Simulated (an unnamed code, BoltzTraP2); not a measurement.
**SrCaTe2 (invented, CuAu-ordered zincblende type): band edges, effective masses and transport**

How do electrons and holes move in SrCaTe2 (invented, CuAu-ordered zincblende type)? Find the band edges, their curvature and the transport coefficients against doping.

Main program and level: unnamed code; DFT PBE, scalar-relativistic, plane waves, PAW.

## Step 1: Set-up

Symmetry: P-4m2, No. 115, tetragonal system. Conventional cell: a = 5.332 Å, b = 5.332 Å, c = 7.540 Å, α = 90.00°, β = 90.00°, γ = 90.00°. Ca has 4 Te at 3.26 Å nearest. Nearest to Sr lie 4 Te at 3.26 Å. Te has 2 Ca at 3.26 Å and 2 Sr at 3.26 Å nearest. Farther neighbours and most contacts between anions are not listed.

## Step 2: A first look on a coarse mesh

A coarse mesh with broad smearing shows cheaply whether there is a gap and how far the cell is from rest. The later settings follow from it.

File input.yaml:

```yaml
crystal:
  lattice:
    - [5.33172, 0.0, 0.0]
    - [0.0, 5.33172, 0.0]
    - [0.0, 0.0, 7.54019]
  atoms:
    - { symbol: Ca, position: [0.0, 0.0, 0.0] }
    - { symbol: Sr, position: [0.5, 0.5, 0.5] }
    - { symbol: Te, position: [0.0, 0.5, 0.25] }
    - { symbol: Te, position: [0.5, 0.0, 0.75] }
kpoints:
  mp_grid: { grid: [4, 4, 4] }
hamiltonian:
  xc: pbe
scf:
  occupations: { method: gaussian, width: 0.1 }
output:
  forces: true
  stress: true
  eigenvalues: true
```

The run is started by

```console
$ dft run input.yaml --threads 2 --pin off --max-ram 5120MiB --backend cpu --events-out ev --progress --plain --runs-dir out
```

Numbers of over 12 decimals in the logs are rounded to 6 here.

Output:

```text
Engine: dft, x86_64-unknown-linux-gnu
Pseudopotentials: kind: paw
Pseudopotential: Ca, paw, valence charge 10, recommended cutoff 420 eV (normal), Ca.paw
Pseudopotential: Sr, paw, valence charge 10, recommended cutoff 420 eV (normal), Sr.paw
Pseudopotential: Te, paw, valence charge 16, recommended cutoff 420 eV (normal), Te.paw
Functional definition: PBE
  parameter kappa = 0.804
  parameter beta = 0.066725
  exchange = pbe_x(kappa = kappa, mu = beta*pi^2/3)
  correlation = pbe_c(beta = beta)
Crystal: 4 atoms, lattice volume = 214.347 Å³
Basis set: ecut = 420 eV, 4185 PW (Γ), exchange–correlation on 72×72×108 points (8 copies of the dense FFT grid, shifted against one another)
Bands: 32, of which v1, the nominal top of the filled ones, is band 26 counted from 1 (25 counted from 0)
Symmetry: 8 space group operations
Space group: P-4m2 (ITA 115), of the structure as read, at distance tolerance 6.0e-5 Å
k-points: 18 of 64 (time reversal used)
Non-local potential: Ca, projectors of the file, l = 0: 3, l = 1: 2, l = 2: 2
Non-local potential: Sr, projectors of the file, l = 0: 3, l = 1: 2, l = 2: 2
Non-local potential: Te, projectors of the file, l = 0: 2, l = 1: 2, l = 2: 2, l = 3: 2
PAW form: soft (Blöchl's): semilocal exchange-correlation on the pseudo side does not see the compensation charge
PAW one-centre angular grid: Ca, 110 points (default); XC on 64 Gauss nodes
PAW one-centre angular grid: Sr, 110 points (default); XC on 64 Gauss nodes
PAW one-centre angular grid: Te, 590 points (default); XC on 64 Gauss nodes
Initial density: superposition of atomic densities (neutral atoms: chi_scale 0, normalization atom), corrected by the library's trained network
Initial wavefunctions: pseudopotential atomic-orbital guess
Functional: x = pbe(κ = 0.804, μ = 0.219515), c = pbe(β = 0.066725)
SCF iter   1: F=—  HF=-19326.562912 eV  |F-HF|=—  |Δ(HF+E_count)|=         —  Δρ=1.34e-3  dr2=1.04e-2  ethr=1.77e-3  ⟨swp⟩=9.4  Hψ=3063  notcnv=0
preconditioner: auto → Resta (q_TF=auto, 2.155 Å⁻¹)  ε∞=3.4  [insulator: Δε(μ)=2.602 eV  Ē_g=6.588 eV  σ=0.100 eV  W_gap=1.00  n_scr=36 (ndim 8)  ℏωp=10.1 eV  f_vac=0.208  D(μ)=0.00/eV (n_scr^D=0)  ε∞_Penn≈3.4]
SCF iter   2: F=—  HF=-19326.565423 eV  |F-HF|=—  |Δ(HF+E_count)|=   2.51e-3  Δρ=5.55e-4  dr2=1.61e-3  ethr=2.00e-5  ⟨swp⟩=3.1  Hψ=1118  notcnv=0  defer=1
SCF iter   3: F=—  HF=-19326.566742 eV  |F-HF|=—  |Δ(HF+E_count)|=   1.32e-3  Δρ=2.08e-4  dr2=2.82e-4  ethr=3.10e-6  ⟨swp⟩=2.0  Hψ=680  notcnv=0
automatic band count: iteration 3 solves 31 bands in place of 32: the levels show a gap, and the empty bands left out lie too high to hold charge; the band table lists the bands solved (type scf.n_extra_bands for more)
SCF iter   4: F=—  HF=-19326.567303 eV  |F-HF|=—  |Δ(HF+E_count)|=   5.61e-4  Δρ=7.89e-5  dr2=3.97e-5  ethr=5.43e-7  ⟨swp⟩=2.0  Hψ=707  notcnv=0
SCF iter   5: F=—  HF=-19326.567417 eV  |F-HF|=—  |Δ(HF+E_count)|=   1.14e-4  Δρ=2.73e-5  dr2=3.26e-6  ethr=7.64e-8  ⟨swp⟩=2.1  Hψ=726  notcnv=0
SCF iter   6: F=—  HF=-19326.567425 eV  |F-HF|=—  |Δ(HF+E_count)|=   8.48e-6  Δρ=1.02e-5  dr2=3.94e-7  ethr=6.27e-9  ⟨swp⟩=2.1  Hψ=993  notcnv=0  defer=1
SCF iter   7: F=-19326.567426 eV  HF=-19326.567426 eV  |F-HF|=4.71e-8  |Δ(HF+E_count)|=   8.07e-7  Δρ=4.05e-6  dr2=4.45e-8  ethr=1.92e-10  ⟨swp⟩=11.0  Hψ=2878  notcnv=0
SCF 1 converged in 7 iterations: F = -19326.567426 eV  dr2 = 4.45e-8
  greatest PAW one-centre occupation: 0.998 electrons in one spin orbital (limit 2), on the Te atom at site 2 (counted from 0), in its partial waves of l = 2
SCF converged after 7 iterations
Free energy (F): -19326.567426 eV
Harris-Foulkes:  -19326.567426 eV  (|F-HF|=4.71e-8)
Internal energy: -19326.567426 eV  (E = F + TS)
E sigma→0 (E₀):  -19326.567426 eV
Fermi energy:    3.527940 eV
--- Per-component energies (eV) ---
  E_band       = -985.262277
  E_kinetic    = 878.761735
  E_local      = -5511.929662  (includes V_loc(G=0)·N_el)
  E_nonlocal   = -354.385983
  E_hartree    = 2704.428610
  E_xc         = -557.306706
  E_vxc        = -538.940833  (∫ρ·V_xc dr)
  E_paw        = -12878.999649  (= ΣΔE_a)
  E_vpaw       = -867.621924  (= ΣTr[D̂ρ^β])
  E_aug_tail   = -0.000343  (compensation charges beyond the density's cutoff)
  E_ewald      = -3607.135429
  E_smearing   = -0.000000  (= −TS)
  E_closure    = 0.000000  (closes the sum)
  Σ components = -19326.567426   (vs F -19326.567426, Δ=0.00e0)
--- Forces (eV/Å), atoms counted from 1 ---
  atom   1  Ca    -0.00000000     0.00000000     0.00000000
  atom   2  Sr     0.00000000     0.00000000     0.00000000
  atom   3  Te    -0.00000000     0.00000000    -0.42580452
  atom   4  Te     0.00000000     0.00000000     0.42580452
  max |Σ_I F_I| component: 1.11e-16 eV/Å
--- Stress (GPa, compression-positive) ---
       -1.836763       0.000000      -0.000000
        0.000000      -1.836763       0.000000
       -0.000000       0.000000      -1.851856
  P = ⅓ Tr σ = -1.8418 GPa (-18.418 kbar)
--- Band table (eV; the first three rows and the last of 18) ---
  k-point 0: bands = [... 22 lower, 2.1195, 2.1397, 2.1624, 2.1624, 4.8159, 5.3170, 6.1156, 6.5109, ... 1 higher]
  k-point 1: bands = [... 22 lower, 2.0922, 2.0922, 2.1854, 2.1854, 5.2991, 5.4545, 6.2799, 6.5431, ... 1 higher]
  k-point 2: bands = [... 22 lower, 2.0745, 2.0745, 2.1988, 2.1988, 5.7322, 5.8456, 6.5088, 6.5794, ... 1 higher]
  k-point 17: bands = [... 22 lower, 1.5914, 1.7891, 2.0979, 2.0979, 5.4908, 5.4908, 6.2859, 6.3696, ... 1 higher]
```

The job ended after 3.7 s (2 threads of Intel Xeon Platinum 8488C (Sapphire Rapids), shared host; peak memory 0.5 GiB; 7 s of CPU time).

In the SCF lines HF is the Harris–Foulkes energy and dr2 the Hartree energy of the density residual, in eV; the loop may stop once dr2 is under the threshold and the program's other checks hold. Hψ counts applications of the Hamiltonian.

A gap read on the k-mesh alone can miss the band edges.

Numbers from this step:

```yaml
free_energy: -19326.5674 eV
pressure: -1.842 GPa
energy_per_atom: -4831.6419 eV
volume_per_atom: 53.59 Å³
vbm_k: -0.5, -0.5, 0
cbm_k: 0, 0, 0
gap_on_the_ground_state_mesh: 2.576 eV
direct_gap_on_the_ground_state_mesh: 2.654 eV
```

Force by atom:

```csv
atom,x (eV/Å),y (eV/Å),z (eV/Å),size
Ca1,0.000,0.000,0.000,0.000
Sr2,0.000,0.000,0.000,0.000
Te3,0.000,0.000,-0.426,0.426
Te4,0.000,0.000,0.426,0.426
```

The cell starts stretched (-1.8 GPa), and the mesh shows a gap of 2.58 eV.

## Step 3: Relaxation, k-mesh 4×4×4

Band edges move by tens of meV for each per cent of volume, so cell and ions are relaxed before anything is read from the bands.

input.yaml, the sections that differ from step 2:

```yaml
scf:
  occupations: { method: gaussian, width: 0.02 }
output:
  forces: true
  stress: true
  eigenvalues: true
  write_density: true
  write_potential: true
  elf: true
  volumetric_format: npy
relax:
  adjacent_minimum: "off"
  f_tol: 0.005
  max_steps: 80
  cell: { stress_tol: 0.05 }
# crystal, kpoints, hamiltonian: as in step 2
```

Output:

```text
[...]
Crystal: 4 atoms, lattice volume = 214.347 Å³
Basis set: ecut = 420 eV, 4185 PW (Γ), exchange–correlation on 72×72×108 points (8 copies of the dense FFT grid, shifted against one another)
Bands: 32, of which v1, the nominal top of the filled ones, is band 26 counted from 1 (25 counted from 0)
Symmetry: 8 space group operations
[...]
k-points: 18 of 64 (time reversal used)
[...]
SCF iter   1: F=—  HF=-19326.562914 eV  |F-HF|=—  |Δ(HF+E_count)|=         —  Δρ=1.34e-3  dr2=1.04e-2  ethr=1.77e-3  ⟨swp⟩=10.2  Hψ=3182  notcnv=0
[...]
SCF iter   7: F=-19326.567426 eV  HF=-19326.567426 eV  |F-HF|=4.46e-8  |Δ(HF+E_count)|=   8.16e-7  Δρ=4.12e-6  dr2=4.59e-8  ethr=1.92e-10  ⟨swp⟩=18.0  Hψ=5115  notcnv=0
SCF 1 converged in 7 iterations: F = -19326.567426 eV  dr2 = 4.59e-8
[...]
relax step   1: F+E_penalty+E_count = -19326.56742628 eV  Δ(F+E_penalty+E_count) = +0.000e0 eV  max|allowed force component| = 4.258e-1 eV/Å  Δτ_max = 0.0000 Å  P = -1.842 GPa  Ω = 214.347 Å³  (7 SCF iters, dr2 threshold 1.00e-7 eV, accepted)
Crystal: 4 atoms, lattice volume = 196.811 Å³
Basis set: ecut = 420 eV, 3857 PW (Γ), exchange–correlation on 72×72×108 points (8 copies of the dense FFT grid, shifted against one another)
[...]
iter 1 solved again at ethr=1.95e-4 eV; its pass at ethr=3.10e-3 eV (dr2=1.02e-1 eV) is discarded
[...]
SCF iter   7: F=-19326.752304 eV  HF=-19326.752303 eV  |F-HF|=1.98e-7  |Δ(HF+E_count)|=   3.14e-6  Δρ=4.40e-6  dr2=8.17e-8  ethr=7.69e-10  ⟨swp⟩=15.9  Hψ=5140  notcnv=0
SCF 2 converged in 7 iterations: F = -19326.752304 eV  dr2 = 8.17e-8
relax step   2: F+E_penalty+E_count = -19326.75230356 eV  Δ(F+E_penalty+E_count) = -1.849e-1 eV  max|allowed force component| = 7.261e-2 eV/Å  Δτ_max = 0.1409 Å  P = -0.415 GPa  Ω = 196.811 Å³  energy of the carried Pulay correction = +8.867e-4 eV  (7 SCF iters, dr2 threshold 4.00e-7 eV, accepted)
Crystal: 4 atoms, lattice volume = 191.950 Å³
Basis set: ecut = 420 eV, 3761 PW (Γ), exchange–correlation on 72×72×108 points (8 copies of the dense FFT grid, shifted against one another)
[...]
SCF iter   6: F=-19326.757583 eV  HF=-19326.757582 eV  |F-HF|=1.39e-7  |Δ(HF+E_count)|=   2.87e-6  Δρ=5.19e-6  dr2=8.96e-8  ethr=7.69e-10  ⟨swp⟩=15.1  Hψ=5127  notcnv=0
SCF 3 converged in 6 iterations: F = -19326.757583 eV  dr2 = 8.96e-8
relax step   3: F+E_penalty+E_count = -19326.75758252 eV  Δ(F+E_penalty+E_count) = -5.279e-3 eV  max|allowed force component| = 3.255e-2 eV/Å  Δτ_max = 0.0228 Å  P = +0.160 GPa  Ω = 191.950 Å³  energy of the carried Pulay correction = +1.146e-3 eV  (6 SCF iters, dr2 threshold 4.00e-7 eV, accepted)
[...]
relax step   4: F+E_penalty+E_count = -19326.75836799 eV  Δ(F+E_penalty+E_count) = -7.855e-4 eV  max|allowed force component| = 9.997e-4 eV/Å  Δτ_max = 0.0072 Å  P = -0.005 GPa  Ω = 193.271 Å³  energy of the carried Pulay correction = +1.075e-3 eV  (6 SCF iters, dr2 threshold 6.62e-8 eV, accepted)
Basis set: ecut = 420 eV, 3777 PW (Γ), exchange–correlation on 72×72×100 points (8 copies of the dense FFT grid, shifted against one another)
[...]
SCF iter   6: F=-19326.757375 eV  HF=-19326.757375 eV  |F-HF|=6.91e-11  |Δ(HF+E_count)|=  1.71e-10  Δρ=5.88e-8  dr2=1.99e-11  ethr=1.00e-12  ⟨swp⟩=8.0  Hψ=2910  notcnv=0
SCF 5 converged in 6 iterations: F = -19326.757375 eV  dr2 = 1.99e-11
relax step   5: F+E_penalty+E_count = -19326.75737464 eV  Δ(F+E_penalty+E_count) = +9.934e-4 eV  max|allowed force component| = 9.911e-4 eV/Å  Δτ_max = 0.0000 Å  P = -0.007 GPa  Ω = 193.271 Å³  stress off target by 1.94e-2 GPa  SCF on the basis re-selected at this cell (its energy is not comparable with the rows above)  (6 SCF iters)
basis re-selected at this cell: Δ(F+E_penalty+E_count) = +9.934e-4 eV, ΔP = -0.002 GPa vs the last step (what re-selecting the basis moved, of the pressure what is left beyond the Pulay correction that the steps carried, after the strain that the cell walked since its last selection, with what the two solves' SCF thresholds leave and, on support functions, any second-order correction that the steps lacked; it is no measure of the basis error at this ecutwfc). The dense FFT grid was sized anew with the basis: this SCF ran on 36×36×50 points, the steps before it on 36×36×54, so part of this shift can come from that change (see relax.cell in the input reference). [rest of the remark cut]
SCF converged after 6 iterations
Free energy (F): -19326.757375 eV
[...]
Internal energy: -19326.757375 eV  (E = F + TS)
E sigma→0 (E₀):  -19326.757375 eV
Fermi energy:    4.397178 eV
[...]
--- Forces (eV/Å), atoms counted from 1 ---
  atom   1  Ca    -0.00000000     0.00000000     0.00000000
  atom   2  Sr    -0.00000000     0.00000000    -0.00000000
  atom   3  Te    -0.00000000     0.00000000     0.00099106
  atom   4  Te    -0.00000000     0.00000000    -0.00099106
  max |Σ_I F_I| component: 3.98e-16 eV/Å
--- Stress (GPa, compression-positive) ---
       -0.001141       0.000000      -0.000000
        0.000000      -0.001141       0.000000
       -0.000000       0.000000      -0.019376
  P = ⅓ Tr σ = -0.0072 GPa (-0.072 kbar)
--- Band table (eV; the first three rows and the last of 18) ---
  k-point 0: bands = [... 22 lower, 2.7492, 2.8160, 2.8934, 2.8934, 5.7771, 6.0124, 7.0698, 7.5092, ... 2 higher]
  k-point 1: bands = [... 22 lower, 2.7222, 2.7222, 2.9151, 2.9151, 6.1475, 6.3428, 7.2932, 7.4382, ... 2 higher]
  k-point 2: bands = [... 22 lower, 2.7003, 2.7003, 2.9316, 2.9316, 6.5273, 6.7088, 7.4061, 7.6277, ... 2 higher]
  k-point 17: bands = [... 22 lower, 2.3382, 2.3389, 2.7924, 2.7924, 6.2359, 6.2359, 7.0513, 7.4975, ... 2 higher]
--- Relaxed structure (4 steps of the walk, 4 accepted, 1 SCFs on fresh bases) ---
  F+E_penalty+E_count = -19326.75737464 eV   max|allowed force component| = 9.911e-4 eV/Å   (the final SCF, on the basis selected at the relaxed cell)
  cell:  # Å, volume = 193.2714 Å³
    - [5.153883, 0.0, 0]
    - [0.0, 5.153883, 0.0]
    - [0, 0.0, 7.276097]
  atoms:
    - { symbol: Ca, position: [0, 0.0, 0] }
    - { symbol: Sr, position: [0.500000, 0.500000, 0.5] }
    - { symbol: Te, position: [0, 0.500000, 0.233378] }
    - { symbol: Te, position: [0.500000, 0.0, 0.766622] }
```

It took 28 s on 2 threads; peak memory 0.54 GiB.

Step by step:

```csv
step,energy less that of the first step (eV),largest force component (eV/Å),pressure (GPa),volume (Å³)
1,0.0000,0.4258,-1.84,214.35
2,-0.1849,0.0726,-0.42,196.81
3,-0.1902,0.0325,0.16,191.95
4,-0.1909,0.0010,0.00,193.27
5*,-0.1899,0.0010,-0.01,193.27
```

Relaxation steps marked * repeat the geometry before them on a plane-wave basis chosen anew for their cell, so energy and pressure can jump there.

Forces are held to the 8 operations that the run works with; a distortion that breaks them can't arise in this run.

```csv
"conventional cell, symmetrised",before,after,change
a (Å),5.332,5.154,-3.3 %
b (Å),5.332,5.154,-3.3 %
c (Å),7.540,7.276,-3.5 %
volume (Å³/atom),53.59,48.32,-9.8 %
```

The atoms that moved most (Å, as changes of fractional coordinates times the final cell):

```csv
atom,dx,dy,dz,length
Te4,0.000,0.000,0.121,0.121
Te3,0.000,0.000,-0.121,0.121
```

Final coordinates:

```cif
data_structure
_symmetry_space_group_name_H-M 'P 1'
_symmetry_Int_Tables_number 1
_cell_length_a 5.1539
_cell_length_b 5.1539
_cell_length_c 7.2761
_cell_angle_alpha 90.000
_cell_angle_beta 90.000
_cell_angle_gamma 90.000
_cell_volume 193.27
loop_
_atom_site_label
_atom_site_type_symbol
_atom_site_fract_x
_atom_site_fract_y
_atom_site_fract_z
_atom_site_occupancy
Ca1 Ca 0.00000 0.00000 0.00000 1
Sr2 Sr 0.50000 0.50000 0.50000 1
Te3 Te 0.00000 0.50000 0.23338 1
Te4 Te 0.50000 0.00000 0.76662 1
```

This step gave:

```
free energy                         : -19326.7574 eV
pressure                            : -0.007219 GPa
energy per atom                     : -4831.6893 eV
volume per atom                     : 48.32 Å³
gap on the ground-state mesh        : 2.760 eV
direct gap on the ground-state mesh : 2.884 eV
```

ELF in the ac plane at fractional y = 0.000, with atoms of Ca and Te within 0.2 Å of it. It is the smooth field of the valence electrons, not physical close to the nuclei.

Ten even steps from '_' (0.01) to '@' (0.86), each cell a mean:
```
@@@@**..==%%%%%%%%##::--%%@@
@@##::--%%%%##**##%%**..++@@
--..::**%%**----==##%%==..::
__..++%%##==____..++%%##::__
__::##%%**--____..++##%%++__
__::**%%##++::..--**####==..
__..++##%%##**++**##%%**--__
____--**##%%%%%%%%%%##==..__
____..--**##%%%%%%##==::____
______..::==****++==..______
__________..::::::..________
____________________________
____________________________
____________________________
____________________________
..__________________________
##++::________..________--**
@@@@**..__::--==--..__--%%@@
@@@@##....++######--__==@@@@
```
Columns run along a (5.2 Å), rows up along c (7.3 Å). Atoms in or near the plane, at fractional coordinates: Ca at (0.00, 0.00), Te at (0.50, 0.77).

Valence density in the ac plane at fractional y = 0.000, with atoms of Ca and Te within 0.2 Å of it. It is the smooth field of the valence electrons, not physical close to the nuclei.

Ten steps, logarithmic in the rise over the least value, from '0' (0 e/Å³) to '9' (15 e/Å³), each cell a mean:
```
76411111111257
54212233321135
21112466532112
00123699842100
00123699842100
00012478632100
00012344321000
00001122210000
00000011100000
00000000000000
00000000000000
00000000000000
00000000000000
00000000000000
00000000000000
10000000000001
43100000000023
75310000000146
87410000000267
```
Columns run along a (5.2 Å), rows up along c (7.3 Å). Atoms in or near the plane, at fractional coordinates: Ca at (0.00, 0.00), Te at (0.50, 0.77).

Electrostatic potential energy in the ac plane at fractional y = 0.000, with atoms of Ca and Te within 0.2 Å of it. With pseudopotentials it is smooth inside the atoms' cores, unlike the true potential.

Ten even steps from '0' (-36 eV) to '9' (9 eV), each cell a mean:
```
00489999998720
14788766788852
77887567568887
89986699957998
99986799957999
99997589758999
99998755689999
99999988899999
99999999999999
99999999999999
99999999999999
99999999999999
99999999999999
99999999999999
99999999999999
88899999999988
46789999999875
01589999998730
00479999998610
```
Columns run along a (5.2 Å; values clipped at the 3rd and 97th percentile), rows up along c (7.3 Å). Atoms in or near the plane, at fractional coordinates: Ca at (0.00, 0.00), Te at (0.50, 0.77).

## Step 4: Relaxation, k-mesh 6×6×4

This relaxation starts from the cell in which the run before ended, with a plane-wave basis chosen for that cell.

input.yaml, the sections that differ from step 3:

```yaml
crystal:
  lattice:
    - [5.1538828865, 0.0, 0.0]
    - [0.0, 5.1538828865, 0.0]
    - [0.0, 0.0, 7.2760965481]
  atoms:
    - { symbol: Ca, position: [0.0, 0.0, 0.0] }
    - { symbol: Sr, position: [0.5, 0.5, 0.5] }
    - { symbol: Te, position: [0.0, 0.5, 0.2333782353] }
    - { symbol: Te, position: [0.5, 0.0, 0.7666217647] }
kpoints:
  mp_grid: { grid: [6, 6, 4] }
# hamiltonian, scf, output, relax: as in step 3
```

Output:

```text
[...]
Crystal: 4 atoms, lattice volume = 193.271 Å³
Basis set: ecut = 420 eV, 3777 PW (Γ), exchange–correlation on 72×72×100 points (8 copies of the dense FFT grid, shifted against one another)
Bands: 32, of which v1, the nominal top of the filled ones, is band 26 counted from 1 (25 counted from 0)
Symmetry: 8 space group operations
[...]
--- Relaxed structure (1 steps of the walk, 1 accepted, 1 SCFs on fresh bases) ---
[...]
cell:  # Å, volume = 193.2714 Å³
    - [5.1538828865, 0.0, 0.0]
    - [0.0, 5.1538828865, 0.0]
    - [0.0, 0.0, 7.2760965481]
  atoms:
    - { symbol: Ca, position: [0.0, 0.0, 0.0] }
    - { symbol: Sr, position: [0.5, 0.5, 0.5] }
    - { symbol: Te, position: [0.0, 0.5, 0.2333782353] }
    - { symbol: Te, position: [0.5, 0.0, 0.7666217647] }
[key lines of the parts left out:]
SCF converged after 5 iterations
Free energy (F): -19326.758243 eV
Fermi energy:    4.396735 eV
P = ⅓ Tr σ = -0.0080 GPa (-0.080 kbar)
```

Wall time 17 s (2 threads); peak memory 0.56 GiB.

Little changed from the start: no atom moved by 0.005 Å and no cell edge by 0.1 %.

Numbers from this step:

```yaml
free_energy: -19326.7582 eV
pressure: -0.007976 GPa
energy_per_atom: -4831.6896 eV
```

(Continued in part 2 of 3.)

[Launcher and loader lines and one remark on files are left out of these logs.]

[Logs are printed without paths, hosts, clocks, repeated set-up lines and the standing remarks that a program may print on its own settings, such as how far it seeks lower states.]

[Hosts, paths, dates, database ids (printed as entryN), source tags and the programs' standing remarks are cut or masked in the printed files.]
